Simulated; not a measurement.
## Band gap of AsP (buckled honeycomb monolayer) from density functionals to GW

Aim: the gap of AsP (buckled honeycomb monolayer) at several levels of theory on one structure, with the time that each takes.

Calculated with an electronic-structure code; density functionals, hybrids and G0W0, plane waves, PAW.

## (1) Set-up

The cell holds 2 atoms: 1 P and 1 As. Its edges and angles: a = 3.401 Å, b = 3.401 Å, c = 25.800 Å, α = 90.0°, β = 90.0°, γ = 120.0°. Vacuum lies along c.

Structure file:

```cif
data_structure
_symmetry_space_group_name_H-M 'P 1'
_symmetry_Int_Tables_number 1
_cell_length_a 3.4012
_cell_length_b 3.4012
_cell_length_c 25.8000
_cell_angle_alpha 90.000
_cell_angle_beta 90.000
_cell_angle_gamma 120.000
_cell_volume 258.47
loop_
_atom_site_label
_atom_site_type_symbol
_atom_site_fract_x
_atom_site_fract_y
_atom_site_fract_z
_atom_site_occupancy
P1 P 0.33333 0.66667 0.47442 1
As2 As 0.66667 0.33333 0.52558 1
```

The structure was relaxed with PBEsol. The runs that relaxed it are not among those shown. The Coulomb interaction is cut off across the vacuum.

The logs state that the PAW files were generated under PBE.

## (2) PBEsol on the 6×6×1 mesh

Levels along a band path and on the mesh show where this functional puts the band edges.

This step: DFT, PBEsol, plane waves, PAW; PAW set soft_1.

input.yaml

```yaml
crystal:
  lattice:
    - [3.4011980971, 0.0, 0.0]
    - [-1.7005990485, 2.9455239554, 0.0]
    - [0.0, 0.0, 25.8]
  atoms:
    - { symbol: P, position: [0.3333333333, 0.6666666667, 0.4744223159] }
    - { symbol: As, position: [0.6666666667, 0.3333333333, 0.5255776841] }
  periodic: [true, true, false]
kpoints:
  mp_grid: { grid: [6, 6, 1] }
  band_path:
    path:
      - [0, 0, 0]
      - [0.5, 0, 0]
      - [0.3333333333333, 0.3333333333333, 0]
      - [0, 0, 0]
    npoints: 10
hamiltonian:
  xc: pbesol
  pseudopotentials: { kind: paw, paw: { folder: soft_1 }, xc_functional: pbe }
scf:
  occupations: { method: fermi_dirac, width: 0.02 }
  n_extra_bands: 4
output:
  eigenvalues: true
  forces: true
  stress: true
  write_density: true
  write_potential: true
  elf: true
  volumetric_format: npy
```

On the command line:

```sh
$ dft run input.yaml --threads 4 --pin off --max-ram 17510MiB --backend cpu --events-out ev --progress --plain --runs-dir out
```

Numbers of over 12 decimals in the logs are rounded to 6 here.

Output:

```text
scf.n_extra_bands = 4 over 10 filled bands (N_el = 20.0): the run solves 14 bands
Engine: dft, aarch64-unknown-linux-gnu
Pseudopotentials: kind: paw
Pseudopotential: P, paw, valence charge 5, recommended cutoff 420 eV (normal), soft_1/P.paw
Pseudopotential: As, paw, valence charge 15, recommended cutoff 420 eV (normal), soft_1/As.paw
Functional definition: PBEsol
  exchange = pbesol_x
  correlation = pbesol_c
Crystal: 2 atoms, lattice volume = 258.472 Å³
Basis set: ecut = 420 eV, 5091 PW (Γ), exchange–correlation on 48×48×360 points (8 copies of the dense FFT grid, shifted against one another)
Bands: 14, of which v1, the nominal top of the filled ones, is band 10 counted from 1 (9 counted from 0)
Symmetry: 6 space group operations
Space group: P3m1 (ITA 156), of the structure as read, at distance tolerance 6.4e-5 Å
k-points: 7 of 36 (time reversal used)
Non-local potential: P, projectors of the file, l = 0: 2, l = 1: 2, l = 2: 1
Non-local potential: As, projectors of the file, l = 0: 2, l = 1: 2, l = 2: 3, l = 3: 1
PAW form: soft (Blöchl's): semilocal exchange-correlation on the pseudo side does not see the compensation charge
PAW frozen core: P, regenerated for the run's functional, and the local potential with it (the file was generated under x = pbe(κ = 0.804, μ = 0.219515), c = pbe(β = 0.066725))
PAW frozen core: As, regenerated for the run's functional, and the local potential with it (the file was generated under x = pbe(κ = 0.804, μ = 0.219515), c = pbe(β = 0.066725))
PAW one-centre angular grid: P, 110 points (default); XC on 64 Gauss nodes
PAW one-centre angular grid: As, 590 points (default); XC on 64 Gauss nodes
Initial density: superposition of atomic densities (neutral atoms: chi_scale 0, normalization atom)
Initial wavefunctions: pseudopotential atomic-orbital guess
Functional: x = pbesol(κ = 0.804, μ = 0.123457), c = pbesol(β = 0.046)
iter 1 solved again at ethr=2.66e-3 eV; its pass at ethr=3.10e-3 eV (dr2=5.32e-1 eV) is discarded
SCF iter   1: F=—  HF=-5552.901612 eV  |F-HF|=—  |Δ(HF+E_count)|=         —  Δρ=1.35e-2  dr2=5.04e-1  ethr=2.66e-3  ⟨swp⟩=1.1  Hψ=1131  notcnv=0
preconditioner: auto → none  [insulator: Δε(μ)=1.877 eV  Ē_g=9.963 eV  σ=0.020 eV  W_gap=1.00  n_scr=14 (ndim 8)  ℏωp=7.3 eV  f_vac=0.773  D(μ)=0.00/eV (n_scr^D=0)  ε∞_Penn≈1.5]
SCF iter   2: F=—  HF=-5552.937221 eV  |F-HF|=—  |Δ(HF+E_count)|=   3.56e-2  Δρ=8.79e-3  dr2=1.17e0  ethr=2.52e-3  ⟨swp⟩=4.1  Hψ=286  notcnv=0  recentre
SCF iter   3: F=—  HF=-5552.864249 eV  |F-HF|=—  |Δ(HF+E_count)|=   7.30e-2  Δρ=8.41e-3  dr2=5.10e-1  ethr=2.52e-3  ⟨swp⟩=4.1  Hψ=284  notcnv=0
SCF iter   4: F=—  HF=-5552.790518 eV  |F-HF|=—  |Δ(HF+E_count)|=   7.37e-2  Δρ=2.74e-3  dr2=1.10e-2  ethr=2.52e-3  ⟨swp⟩=3.1  Hψ=258  notcnv=0
SCF iter   5: F=—  HF=-5552.787048 eV  |F-HF|=—  |Δ(HF+E_count)|=   3.47e-3  Δρ=4.81e-4  dr2=1.03e-3  ethr=5.52e-5  ⟨swp⟩=4.0  Hψ=220  notcnv=0
SCF iter   6: F=—  HF=-5552.786845 eV  |F-HF|=—  |Δ(HF+E_count)|=   2.03e-4  Δρ=1.71e-4  dr2=2.77e-5  ethr=5.14e-6  ⟨swp⟩=2.9  Hψ=168  notcnv=0
SCF iter   7: F=—  HF=-5552.786841 eV  |F-HF|=—  |Δ(HF+E_count)|=   4.19e-6  Δρ=3.41e-5  dr2=1.70e-6  ethr=1.38e-7  ⟨swp⟩=3.1  Hψ=192  notcnv=0
SCF iter   8: F=—  HF=-5552.786841 eV  |F-HF|=—  |Δ(HF+E_count)|=   1.95e-7  Δρ=8.51e-6  dr2=1.11e-7  ethr=8.50e-9  ⟨swp⟩=2.9  Hψ=191  notcnv=0
SCF iter   9: F=-5552.786841 eV  HF=-5552.786841 eV  |F-HF|=1.02e-8  |Δ(HF+E_count)|=   5.98e-8  Δρ=1.60e-6  dr2=1.46e-8  ethr=5.00e-10  ⟨swp⟩=16.9  Hψ=902  notcnv=0
SCF 1 converged in 9 iterations: F = -5552.786841 eV  dr2 = 1.46e-8
[...]
NSCF: frozen V_eff on 31 k-points
WARN: The output density's exchange-correlation potential varies sharply where the density is thin. Do not read a vacuum level from v_tot or v_xc, or from such a field of the output density. On a cell that repeats whose density bears no net charge and no dipole along the vacuum's axis use v_es (v_loc + v_h of the components); under efield.dipole_correction with no amplitude use v_es + v_field, which holds any externa [...]
SCF converged after 9 iterations
Free energy (F): -5552.786841 eV
Harris-Foulkes:  -5552.786841 eV  (|F-HF|=1.02e-8)
Internal energy: -5552.786841 eV  (E = F + TS)
E sigma→0 (E₀):  -5552.786841 eV
Fermi energy:    -4.875246 eV
--- Per-component energies (eV) ---
  E_band       = -518.101105
  E_kinetic    = 163.972715
  E_local      = -22289.828739  (includes V_loc(G=0)·N_el)
  E_nonlocal   = -358.537906
  E_hartree    = 11110.292452
  E_xc         = -140.824894
  E_vxc        = -132.977944  (∫ρ·V_xc dr)
  E_paw        = -2514.520913  (= ΣΔE_a)
  E_vpaw       = -121.308738  (= ΣTr[D̂ρ^β])
  E_aug_tail   = -0.000006  (compensation charges beyond the density's cutoff)
  E_ewald      = 8475.647924
  E_core_change = 1.012526  (= ΣΔE_core)
  E_smearing   = -0.000000  (= −TS)
  E_closure    = -0.000000  (closes the sum)
  Σ components = -5552.786841   (vs F -5552.786841, Δ=0.00e0)
--- Forces (eV/Å), atoms counted from 1 ---
  atom   1  P      0.00000000     0.00000000     0.03844661
  atom   2  As    -0.00000000    -0.00000000    -0.03846186
  max |Σ_I F_I| component: 1.53e-5 eV/Å
--- 2D stress c σ (N/m, compression-positive) ---
        0.168605      -0.000000       0.000000
       -0.000000       0.168605       0.000000
        0.000000       0.000000       0.000000
  P = ½ c Tr σ = 0.1686 N/m
--- Band table (eV; the first three rows and the last of 7) ---
  k-point 0: bands = [... 6 lower, -12.5694, -6.3485, -5.7030, -5.7030, -2.8134, -1.9223, -1.9223, -0.6890]
  k-point 1: bands = [... 6 lower, -12.4101, -8.1660, -6.4628, -6.1366, -3.1228, -1.1343 (-1.1343°), -0.8386, -0.1145]
  k-point 2: bands = [... 6 lower, -13.1475, -9.7484, -7.4393, -6.3120, -4.0255, -1.7662, -0.6997, 0.9991]
  k-point 6: bands = [... 6 lower, -15.2556, -10.7406, -7.7268, -7.6507, -3.7906, -0.7658, -0.6284, 2.5366]
  ° read free of the cell's end (the report's vacuum.weakly_bound_levels)
```

Run time: 2.2 s. Hardware: 4 threads of Arm Neoverse V1, shared host; peak memory 0.46 GiB.

Reading the cycles: dr2 is the Hartree energy of the density residual (eV), the measure of convergence; HF is the Harris–Foulkes estimate of the energy, which meets the free energy F at convergence.

This step gave:

| Property | Result |
| --- | --- |
| filled bands | 10 |
| gap | 1.678 eV |
| valence top at | Γ |
| conduction bottom at | k = (0.000, 0.333, 0.000) |
| least direct gap | 2.149 eV |
| cell height | 25.80 Å |
| thickness between outer atoms | 1.320 Å |
| ionisation potential (top face) | 5.468 eV |
| electron affinity (top face) | 3.791 eV |

Over mesh and path the gap is 1.678 eV, from k = Γ to k = (0.000, 0.333, 0.000). The least direct gap found is 2.149 eV, at k = (0.300, 0.000, 0.000). The program's warnings for this run: xc potential rough in thin density.

## (3) PBEsol+SOC on the 9×9×1 mesh

This run has two-component orbitals with spin-orbit coupling.

This step: DFT, PBEsol with spin-orbit coupling, plane waves, PAW; PAW set soft_1.

input.yaml, the sections that differ from step 2:

```yaml
kpoints:
  mp_grid: { grid: [9, 9, 1] }
  band_path:
    path:
      - [0, 0, 0]
      - [0.5, 0, 0]
      - [0.3333333333333, 0.3333333333333, 0]
      - [0, 0, 0]
    npoints: 10
hamiltonian:
  xc: pbesol
  pseudopotentials: { kind: paw_fr, paw: { folder: soft_1 }, xc_functional: pbe }
scf:
  occupations: { method: fixed }
  n_extra_bands: 8
magnetization:
  noncollinear: true
  spin_orbit: true
# crystal, output: as in step 2
```

Output:

```text
[...]
non-collinear run that drives no moment, with spin-orbit: no starting moment large enough to seed its density (crystal.atoms[].spin), no starting occupations that ask for one, no magnetisation constraint and no magnetic field, so the semilocal B_xc is pinned to zero
Crystal: 2 atoms, lattice volume = 258.472 Å³
Basis set: ecut = 420 eV, 5091 PW (Γ), exchange–correlation on 48×48×360 points (8 copies of the dense FFT grid, shifted against one another)
Bands: 28, of which v1, the nominal top of the filled ones, is band 20 counted from 1 (19 counted from 0)
Symmetry: 6 space group operations + 6 with time reversal
[...]
k-points: 12 of 81 (time reversal used)
Projection manifold: j_resolved (fully-relativistic pseudo-atomic orbitals)
[...]
--- Forces (eV/Å), atoms counted from 1 ---
  atom   1  P      0.00000000     0.00000000     0.00089651
  atom   2  As    -0.00000000    -0.00000000    -0.00090496
  max |Σ_I F_I| component: 8.45e-6 eV/Å
--- 2D stress c σ (N/m, compression-positive) ---
        0.015410      -0.000000       0.000000
        0.000000       0.015410       0.000000
        0.000000       0.000000       0.000000
  P = ½ c Tr σ = 0.0154 N/m
--- Band table (eV; the first three rows and the last of 12) ---
  k-point 0: bands = [... 16 lower, -5.7812, -5.7812, -5.6477, -5.6477, -2.8290, -2.8290, -2.0084 (-2.0084°), -2.0084 (-2.0084°), ... 4 higher]
  k-point 1: bands = [... 16 lower, -6.2779, -6.2637, -6.0949, -6.0944, -2.6773, -2.6600, -1.5491 (-1.5491°), -1.4995 (-1.4995°), ... 4 higher]
  k-point 2: bands = [... 16 lower, -6.8541, -6.8481, -6.0713, -6.0419, -3.6201, -3.5925, -0.9301 (-0.9301°), -0.8812 (-0.8811°), ... 4 higher]
  k-point 11: bands = [... 16 lower, -7.7719, -7.7317, -7.6676, -7.6342, -3.8310, -3.7743, -0.8254, -0.7404, ... 4 higher]
  ° read free of the cell's end (the report's vacuum.weakly_bound_levels)
[key lines of the parts left out:]
SCF converged after 10 iterations
Magnetization: |M| = 0.0000 μB,  M = (+0.0000, +0.0000, +0.0000) μB
Free energy (F): -5552.935067 eV
Fermi energy:    -5.647749 eV
```

Wall time 16 s (4 threads); peak memory 0.99 GiB.

This step gave:

| Quantity | Value |
| --- | --- |
| filled bands | 20 |
| gap | 1.588 eV |
| valence top at | Γ |
| conduction bottom at | k = (0.000, 0.333, 0.000) |
| least direct gap | 2.101 eV |
| cell height | 25.80 Å |
| thickness between outer atoms | 1.320 Å |
| ionisation potential (top face) | 5.414 eV |
| electron affinity (top face) | 3.826 eV |

Over mesh and path the gap is 1.588 eV, from k = Γ to k = (0.000, 0.333, 0.000). The least direct gap found is 2.101 eV, at k = (0.300, 0.000, 0.000). PBEsol+SOC against PBEsol: 1.588 − 1.678 = −0.090 eV. The runs also differ in mesh (6×6×1 and 9×9×1), so how much of this comes from spin-orbit coupling alone is not known.

## (4) HSE06 on the 6×6×1 mesh

HSE06 mixes in a quarter of exact exchange at short range.

This step: DFT, HSE06, plane waves, PAW; PAW set soft_1.

input.yaml

```yaml
crystal:
  lattice:
    - [3.4011980971, 0.0, 0.0]
    - [-1.7005990485, 2.9455239554, 0.0]
    - [0.0, 0.0, 25.8]
  atoms:
    - { symbol: P, position: [0.3333333333, 0.6666666667, 0.4744223159] }
    - { symbol: As, position: [0.6666666667, 0.3333333333, 0.5255776841] }
  periodic: [true, true, false]
kpoints:
  mp_grid: { grid: [6, 6, 1] }
  band_path:
    path:
      - [0.0, 0.0, 0.0]
      - [0.5, 0.0, 0.0]
      - [0.3333333333, 0.3333333333, 0.0]
      - [0.0, 0.3333333333, 0.0]
      - [0.3, 0.0, 0.0]
    npoints: 1
hamiltonian:
  xc: hse06
  pseudopotentials: { kind: paw, paw: { folder: soft_1 } }
scf:
  occupations: { method: fixed }
  n_extra_bands: 4
  convergence: { dr2_threshold: 1.0e-10 }
output:
  eigenvalues: true
  write_density: true
  write_potential: true
  elf: true
  volumetric_format: npy
```

Output:

```text
[...]
davidson cushion auto → on  (no smearing: the cushion is to keep the highest requested band from converging to the state above it; pin scf.eigensolver.cushion to override)
Crystal: 2 atoms, lattice volume = 258.472 Å³
Basis set: ecut = 420 eV, 5091 PW (Γ)
Bands: 14, of which v1, the nominal top of the filled ones, is band 10 counted from 1 (9 counted from 0)
Symmetry: 6 space group operations
[...]
k-points: 7 of 36 (time reversal used)
[...]
--- Band table (eV; the first three rows and the last of 7) ---
  k-point 0: bands = [... 6 lower, -13.7360, -6.8596, -6.1350, -6.1350, -2.2808, -1.4490, -1.4490, -0.6241]
  k-point 1: bands = [... 6 lower, -13.5476, -8.7636, -6.9505, -6.6362, -2.7230, -0.5873, -0.4913, 0.1236]
  k-point 2: bands = [... 6 lower, -14.3218, -10.5682, -8.0281, -6.8232, -3.7110, -1.3219, -0.1117, 1.1263]
  k-point 6: bands = [... 6 lower, -16.7490, -11.5969, -8.3446, -8.3255, -3.4755, -0.2621, -0.0785, 2.9836]
  the weakly bound empty levels are not read free of the cell's end (exact_exchange)
[key lines of the parts left out:]
Free energy (F): -5613.248715 eV
Fermi energy:    -6.134991 eV
```

It took 44 s on 4 threads; peak memory 1.5 GiB; 2.8 min of CPU time.

This step gave:

```
gap                             : 2.424 eV
valence top at                  : Γ
conduction bottom at            : k = (0.000, 0.333, 0.000)
least direct gap                : 2.987 eV
ionisation potential (top face) : 5.894 eV
electron affinity (top face)    : 3.470 eV
exact-exchange fraction         : 0.25
```

Over mesh and listed points the gap is 2.424 eV, from k = Γ to k = (0.000, 0.333, 0.000). The least direct gap found is 2.987 eV, at k = (0.300, 0.000, 0.000). HSE06 against PBEsol: 2.424 − 1.678 = +0.746 eV, with the same mesh, files and cutoff, and both edges at the same k points. The program's warnings for this run: xc potential rough in thin density.

## (5) PBE0 on the 6×6×1 mesh

PBE0 mixes in a quarter of exact exchange at all distances.

This step: DFT, PBE0, plane waves, PAW; PAW set soft_1.

Changes to input.yaml since step 4:

```diff
@@ -20,3 +20,3 @@
 hamiltonian:
-  xc: hse06
+  xc: pbe0
   pseudopotentials: { kind: paw, paw: { folder: soft_1 } }
@@ -25,8 +25,3 @@
   n_extra_bands: 4
-  convergence: { dr2_threshold: 1.0e-10 }
 output:
   eigenvalues: true
-  write_density: true
-  write_potential: true
-  elf: true
-  volumetric_format: npy
```

Output:

```text
[...]
Crystal: 2 atoms, lattice volume = 258.472 Å³
Basis set: ecut = 420 eV, 5091 PW (Γ)
Bands: 14, of which v1, the nominal top of the filled ones, is band 10 counted from 1 (9 counted from 0)
Symmetry: 6 space group operations
[...]
k-points: 7 of 36 (time reversal used)
[...]
--- Band table (eV; the first three rows and the last of 7) ---
  k-point 0: bands = [... 6 lower, -14.1668, -7.2540, -6.4737, -6.4737, -1.9487, -1.0847, -1.0847, -0.4019]
  k-point 1: bands = [... 6 lower, -13.9760, -9.1431, -7.2977, -7.0156, -2.3800, -0.2074, -0.2007, 0.3781]
  k-point 2: bands = [... 6 lower, -14.7475, -10.9796, -8.3906, -7.1911, -3.3782, -0.9589, 0.2776, 1.3791]
  k-point 6: bands = [... 6 lower, -17.1773, -12.0143, -8.7254, -8.7090, -3.1313, 0.1174, 0.3026, 3.3521]
  the weakly bound empty levels are not read free of the cell's end (exact_exchange)
[key lines of the parts left out:]
Free energy (F): -5613.390669 eV
Fermi energy:    -6.473675 eV
```

Wall time 44 s (4 threads); peak memory 1.5 GiB.

This step gave:

```
gap                             : 3.095 eV
valence top at                  : Γ
conduction bottom at            : k = (0.000, 0.333, 0.000)
least direct gap                : 3.679 eV
ionisation potential (top face) : 6.229 eV
electron affinity (top face)    : 3.133 eV
exact-exchange fraction         : 0.25
```

Over mesh and listed points the gap is 3.095 eV, from k = Γ to k = (0.000, 0.333, 0.000). The least direct gap found is 3.679 eV, at k = (0.300, 0.000, 0.000). PBE0 against HSE06: 3.095 − 2.424 = +0.671 eV, with the same mesh, files and cutoff, and both edges at the same k points.

## (6) G0W0@PBEsol, 6×6×1 mesh, 501 empty bands, screening to 90 eV, PAW set soft_1 files

G0W0 replaces the xc potential by a self-energy built once from the orbitals of the start. Levels are corrected in the window of bands that the input names, at points of the mesh.

This step: G0W0 on PBEsol, plane waves, PAW; PAW set soft_1.

input.yaml

```yaml
crystal:
  lattice:
    - [3.4011980971, 0.0, 0.0]
    - [-1.7005990485, 2.9455239554, 0.0]
    - [0.0, 0.0, 25.8]
  atoms:
    - { symbol: P, position: [0.3333333333, 0.6666666667, 0.4744223159] }
    - { symbol: As, position: [0.6666666667, 0.3333333333, 0.5255776841] }
  periodic: [true, true, false]
kpoints:
  mp_grid: { grid: [6, 6, 1] }
hamiltonian:
  xc: pbesol
  pseudopotentials: { kind: paw, paw: { folder: soft_1 }, xc_functional: pbe }
scf:
  occupations: { method: fixed }
  convergence: { dr2_threshold: 1.0e-10 }
gw:
  n_empty_bands: 501
  ecut_chi: 90.0
  qp_bands: [v2, c2]
  qp_kpoints: band_edges
  screening: { model: contour_deformation }
```

Output:

```text
[...]
Crystal: 2 atoms, lattice volume = 258.472 Å³
Basis set: ecut = 420 eV, 5091 PW (Γ)
Bands: 14, of which v1, the nominal top of the filled ones, is band 10 counted from 1 (9 counted from 0)
Symmetry: 6 space group operations
[...]
k-points: 7 of 36 (time reversal used)
[...]
1    12     -1.1341    -9.4624    -4.5383   -14.6310  0.6970    -0.4938    -0.5039  root
[...]
6     9     -7.7266   -16.0877     1.8849   -13.5692  0.7006    -8.3806    -8.3602  root
     6    10     -7.6505   -15.9848     2.0688   -13.2729  0.6828    -8.3089    -8.2936  root
     6    11     -3.7905    -7.4135    -3.3764   -11.2859  0.7439    -3.2888    -3.2945  root
     6    12     -0.7656    -7.2631    -4.2779   -12.0243  0.7250    -0.2699    -0.2823  root
[key lines of the parts left out:]
SCF converged after 12 iterations
Free energy (F): -5552.786890 eV
Fermi energy:    -5.702787 eV
```

Wall time 3.4 min (4 threads); peak memory 4.3 GiB; 13 min of CPU time.

This step gave:

| Quantity | Value |
| --- | --- |
| bands summed | 511 |
| plane waves in the screening matrix | 513 |
| G0W0 gap over the corrected points | 2.714 eV |
| k of the valence top | 0, 0, 0 |
| k of the conduction bottom | 0, 0.3333, 0 |
| starting gap on the mesh | 1.678 eV |
| Z at the valence top | 0.7383 |
| Z at the conduction bottom | 0.7496 |
| least direct G0W0 gap over the corrected points | 3.455 eV |

Over all 7 irreducible mesh points the G0W0 gap is 2.714 eV, from k = Γ to k = (0.000, 0.333, 0.000). The PBEsol gap of this run on the mesh is 1.678 eV. The two states that bound the G0W0 gap lie that far apart at the start, so the correction of the gap is 2.714 − 1.678 = +1.036 eV.

[end of part 1 of 2]

[Paths, hosts, dates, memory and timing lines, banners, echoed tables and standing remarks are left out of the program output.]

[Logs are printed without paths, hosts, clocks, repeated set-up lines and the standing remarks that a program may print on its own settings, such as how far it seeks lower states.]

[Runs of the session that timed out or met a known fault of the program may be left out.]

[Cells called generated may have been cut or substituted from an entry of the Crystallography Open Database or the Materials Project.]

[Hosts, paths, dates, database ids (printed as entryN), source tags and the programs' standing remarks are cut or masked in the printed files.]
